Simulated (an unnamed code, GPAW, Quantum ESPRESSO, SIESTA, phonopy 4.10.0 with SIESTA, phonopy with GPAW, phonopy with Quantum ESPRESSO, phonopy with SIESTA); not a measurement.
# BiP (F-43m): frozen phonons in the unit cell, part 3 of 3

Wanted: relaxed cell and Γ modes of BiP (F-43m), from more than one program.

Quantum ESPRESSO 7.5; DFT LDA, scalar-relativistic, plane waves, JTH PAW pseudopotentials (first level; the others are named where they enter).

So far, highest optical zone-centre mode (no LO-TO term) (cm⁻¹): step 5 (force constants by phonopy, Quantum ESPRESSO LDA (own cell)) 230; step 8 (force constants by phonopy, GPAW LDA (own cell)) 228; step 12 (force constants by phonopy, SIESTA LDA DZP (own cell)) 249.

The structure was built from a prototype and need not be the compound's stable phase.

## 14. Displaced cells, SIESTA LDA TZP

Strictly confined atomic orbitals (TZP) keep the basis small; forces then carry an error of the basis and a ripple from the real-space grid.

This step: DFT LDA, numerical atomic orbitals (TZP), PseudoDojo norm-conserving pseudopotentials converted to PSML (SIESTA 5.4.2).

File forces.py:

```python
import os
import numpy as np
from ase.io import read, write
from ase.units import Rydberg
from ase.calculators.siesta import Siesta
from ase.calculators.siesta.parameters import Species
from glob import glob

def calculator(label):
    return Siesta(label='siesta', directory=label, command='mpirun -n 4 siesta < PREFIX.fdf > PREFIX.out', xc='PW92', basis_set='TZP',
                  energy_shift=0.002 * Rydberg, mesh_cutoff=800 * Rydberg, spin='non-polarized', pseudo_path=os.path.abspath('pseudo'), symlink_pseudos=True,
                  species=[Species(symbol=e, basis_set='TZP', pseudopotential=e + '.psml') for e in ['Bi', 'P']],
                  fdf_arguments={'kgrid.MonkhorstPack': ['12 0 0 0.0', '0 12 0 0.0', '0 0 12 0.0'], 'SCF.DM.Tolerance': 1e-6, 'MaxSCFIterations': 200, 'SCF.MustConverge': True,
                                 'ElectronicTemperature': '0.1 eV', 'SCF.Mixer.Weight': 0.2, 'SCF.Mixer.History': 8, 'Diag.ParallelOverK': True,
                                 'Grid.CellSampling': ['0.5 0.5 0.0', '0.5 0.0 0.5', '0.0 0.5 0.5']})

forces = []
for name in sorted(glob('POSCAR-*')):
    atoms = read(name, format='vasp')
    atoms.calc = calculator(name.replace('POSCAR', 'disp'))
    forces.append(atoms.get_forces())
    print(name, 'energy', round(atoms.get_potential_energy(), 6), 'eV  largest force', round(float(abs(forces[-1]).max()), 5), 'eV/A', flush=True)
np.save('forces.npy', np.array(forces))
```

File POSCAR:

```
Bi P 
 1.0000000000000000
     0.0000000000000000    3.1737410999999995    3.1737411000000004
     3.1737411000000000    0.0000000000000000    3.1737411000000000
     3.1737411000000000    3.1737410999999991    0.0000000000000000
 Bi  P  
   1   1
Direct
  0.0000000000000000  0.0000000000000000  0.0000000000000000
  0.2499999999999999  0.2500000000000001  0.2500000000000000
```

File displace.py:

```python
import phonopy
from phonopy.interface.calculator import read_crystal_structure, write_supercells_with_displacements

cell, info = read_crystal_structure('POSCAR', interface_mode='vasp')
ph = phonopy.Phonopy(cell, supercell_matrix=[1, 1, 1], primitive_matrix='P')
ph.generate_displacements(distance=0.03)
write_supercells_with_displacements('vasp', ph.supercell, ph.supercells_with_displacements)
ph.save('phonopy_disp.yaml')
print(len(ph.supercells_with_displacements), 'displaced supercells of', len(ph.supercell), 'atoms')
```

Run with:

```sh
$ python displace.py
$ python forces.py
```

Log:

```text
POSCAR-001 energy -2417.108687 eV  largest force 0.12218 eV/A
POSCAR-002 energy -2417.10869 eV  largest force 0.12217 eV/A
```

Worked out from the results:

| Property | Result |
| --- | --- |
| net force left over, by displaced cell | 1.50e-4, 1.60e-4 eV/Å |

The largest force component is 0.12 eV/Å.

## 15. Force constants by phonopy, SIESTA LDA TZP

File phonons.py:

```python
import numpy as np
import phonopy

ph = phonopy.load('phonopy_disp.yaml', produce_fc=False, is_nac=False)
f = np.load('forces.npy')
ph.forces = f - f.mean(axis=1, keepdims=True)
ph.produce_force_constants()
ph.symmetrize_force_constants()
ph.run_qpoints([[0, 0, 0]])
print('THz', np.round(ph.qpoints.frequencies[0], 3))
ph.set_irreps([0, 0, 0], degeneracy_tolerance=0.05)
ph.show_irreps()
```

Run with:

```sh
$ python phonons.py
```

Log:

```text
THz [-0.    -0.     0.     7.222  7.222  7.222]

-------------------------------
  Irreducible representations
-------------------------------
q-point: [0. 0. 0.]
Point group: -43m
Point group at q-point: -43m

Original rotation matrices:

     1         2         3         4         5         6
 --------  --------  --------  --------  --------  --------
  1  0  0   0  1  0   0  0  1  -1 -1 -1  -1 -1 -1   1  0  0
  0  1  0   0  0  1  -1 -1 -1   1  0  0   0  0  1  -1 -1 -1
  0  0  1  -1 -1 -1   1  0  0   0  1  0   0  1  0   0  0  1

     7         8         9        10        11        12
 --------  --------  --------  --------  --------  --------
[...]
13        14        15        16        17        18
 --------  --------  --------  --------  --------  --------
[...]
19        20        21        22        23        24
[...]
Transformation matrix:

 0.000  0.500  0.500
-0.500 -0.500  0.000
 0.500  0.000  0.500

Rotation matrices after transformation matrix:

     E        S4        C2        S4        C2        sgd
[...]
C2        sgd       C3        sgd       C3        S4
[...]
C3        sgd       C3        S4        C3        S4
 --------  --------  --------  --------  --------  --------
[...]
C3        sgd       C3        sgd       C3        S4
 --------  --------  --------  --------  --------  --------
[...]
0  0  1   0  0 -1   0  0 -1   0  0  1   0  0 -1   0  0  1
 -1  0  0   0 -1  0   1  0  0   0  1  0  -1  0  0   0 -1  0

Character table:

  1 (  -0.000): T2
    ( 3,   0.0) ( 1, 180.0) ( 1, 180.0) ( 1, 180.0) ( 1, 180.0) ( 1,   0.0)
    ( 1, 180.0) ( 1,   0.0) ( 0,   0.0) ( 1,   0.0) ( 0,   0.0) ( 1, 180.0)
    ( 0,   0.0) ( 1,   0.0) ( 0,   0.0) ( 1, 180.0) ( 0,   0.0) ( 1, 180.0)
[...]
4 (   7.222): T2
[...]
( 0,   0.0) ( 1,   0.0) ( 0,   0.0) ( 1, 180.0) ( 0,   0.0) ( 1, 180.0)
    ( 0,   0.0) ( 1,   0.0) ( 0,   0.0) ( 1,   0.0) ( 0,   0.0) ( 1, 180.0)
```

Numbers from this step:

| Quantity | Value |
| --- | --- |
| highest optical zone-centre mode (no LO-TO term) | 240.9 cm⁻¹ |
| lowest optical zone-centre mode | 240.9 cm⁻¹ |

No LO-TO term; unit eigenvectors of the mass-weighted matrix. The modes at Γ (shares of kinetic energy by element, %):

| mode | frequency (cm⁻¹) | symmetry | Bi % | P % |
| --- | --- | --- | --- | --- |
| 1 | 0.0 | T2 | 87 | 13 |
| 2 | 0.0 | T2 | 87 | 13 |
| 3 | 0.0 | T2 | 87 | 13 |
| 4 | 240.9 | T2 | 13 | 87 |
| 5 | 240.9 | T2 | 13 | 87 |
| 6 | 240.9 | T2 | 13 | 87 |

The highest optical mode goes from 230 cm⁻¹ in the first level to 241 cm⁻¹ in the same cell.

## 16. Side by side: Quantum ESPRESSO LDA JTH PAW 40 (own cell) and SIESTA LDA TZP

The SIESTA run has an energy shift of 0.002 Ry.

Numbers from this step:

```
root-mean-square difference : 10.81 cm⁻¹
largest difference          : 10.81 cm⁻¹
```

Optical modes, paired by symmetry label. Frequencies side by side, by row:

| q (reciprocal lattice) | mode | Quantum ESPRESSO LDA JTH PAW 40 (own cell) (cm⁻¹) | SIESTA LDA TZP (cm⁻¹) |
| --- | --- | --- | --- |
| 0 0 0 | 4 | 230.1 | 240.9 |
| 0 0 0 | 5 | 230.1 | 240.9 |
| 0 0 0 | 6 | 230.1 | 240.9 |

The largest difference on the solved modes is 10.8 cm⁻¹, 4.7 % of the first level's highest frequency, on a mode that goes from 230 to 241 cm⁻¹.

## 17. All levels side by side

Results are set side by side.

Optical modes at the zone centre, no LO-TO term. Levels:

| level | volume (Å³/atom) | highest (cm⁻¹) | median (cm⁻¹) | lowest optical (cm⁻¹) | imaginary modes |
| --- | --- | --- | --- | --- | --- |
| Quantum ESPRESSO LDA JTH PAW 40 (own cell) | 31.97 | 230.1 | 230.1 | 230.1 | 0 |
| GPAW LDA 600 (own cell) | 32.07 | 228 | 228 | 228 | 0 |
| SIESTA LDA DZP (own cell) | 31.05 | 248.9 | 248.9 | 248.9 | 0 |
| SIESTA LDA TZP | 31.97 | 240.9 | 240.9 | 240.9 | 0 |

The highest mode spans 228.0 to 248.9 cm⁻¹ over the rows.

## 18. Summary of results

```yaml
space_group_after_relaxation: F-43m
highest_and_lowest_optical_mode_quantum_espresso_lda_jth_paw_40_own_cell: 230 and 230 cm⁻¹
highest_and_lowest_optical_mode_gpaw_lda_600_own_cell: 228 and 228 cm⁻¹
highest_and_lowest_optical_mode_siesta_lda_dzp_own_cell: 249 and 249 cm⁻¹
highest_and_lowest_optical_mode_siesta_lda_tzp: 241 and 241 cm⁻¹
highest_optical_zone_centre_mode_no_lo_to_term_first_level: 230.1 cm⁻¹
```

What this shows: With Quantum ESPRESSO LDA the optical modes of BiP at the zone centre lie at 230 cm⁻¹, so it is stable at Γ. In the first level's cell, SIESTA LDA TZP misses Quantum ESPRESSO LDA JTH PAW 40 by 4.7 % of its highest frequency (root mean square). Each in its own relaxed cell, GPAW LDA 600 misses Quantum ESPRESSO LDA JTH PAW 40 by 0.92 %, and SIESTA LDA DZP, the farthest, misses it by 8.2 % of its highest frequency (root mean square). Of the further levels SIESTA LDA DZP (own cell) and SIESTA LDA TZP stand closest, 3.5 % apart by the same measure. Where modes are paired by rank, a crossing of modes can hide larger changes than these shares show. No row of the table has an imaginary mode at the zone centre; other wavevectors were not solved. These are harmonic frequencies at zero temperature: anharmonic shifts and linewidths and thermal expansion are left out. Spin-orbit coupling is left out, which can matter for the heavy elements here. The functional closes or nearly closes the gap here, so the crystal was run with smearing as for a metal, whatever it is in nature. The unnamed code's run uses PAW files made for PBE under another functional. The structure is a hypothetical one, built on a prototype. The electrons are smeared by 0.1 eV in the forces, which acts like an electron temperature; in a metal or semimetal, modes can move by several per cent with it and with the k mesh.

[Host names and launcher messages were left out of these logs when they were recorded.]

[Logs are printed without paths, hosts, clocks, repeated set-up lines and the standing remarks that a program may print on its own settings, such as how far it seeks lower states.]

[Hosts, paths, dates, database ids (printed as entryN), source tags and the programs' standing remarks are cut or masked in the printed files.]
